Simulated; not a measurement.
```
The perfect Mo wire along [100], 9 atoms a period
1.0
    13.12000    0.00000    0.00000
     0.00000   13.12000    0.00000
     0.00000    0.00000    3.06186
Mo
9
Direct
  0.27990 0.50000 0.00000
  0.50000 0.27990 0.00000
  0.50000 0.50000 0.00000
  0.50000 0.72010 0.00000
  0.72010 0.50000 0.00000
  0.37845 0.37845 0.50000
  0.37845 0.62155 0.50000
  0.62155 0.37845 0.50000
  0.62155 0.62155 0.50000
# method: DFT PBE, plane waves, PAW; relaxation of a wire's period; PAW set soft_1 (and 1 further level or step)
# program: unnamed code
# settings of one run: cutoff 420 eV, 1×1×26 k-mesh, Fermi-Dirac occupations, smearing width 0.05 eV, PAW set soft 1
# cost: 2 runs, 2.1 min in all on 4 threads of Arm Neoverse V1, shared host (the runs of this entry)
# notes: Values taken over the cell’s volume include its vacuum.
# cell length, PBE: 3.062 Å
# ballistic conductance by band crossings, a lower bound, PBE: 11 G₀
```

[Logs are printed without paths, hosts, clocks, repeated set-up lines and the standing remarks that a program may print on its own settings, such as how far it seeks lower states.]

[Hosts, paths, dates, database ids (printed as entryN), source tags and the programs' standing remarks are cut or masked in the printed files.]
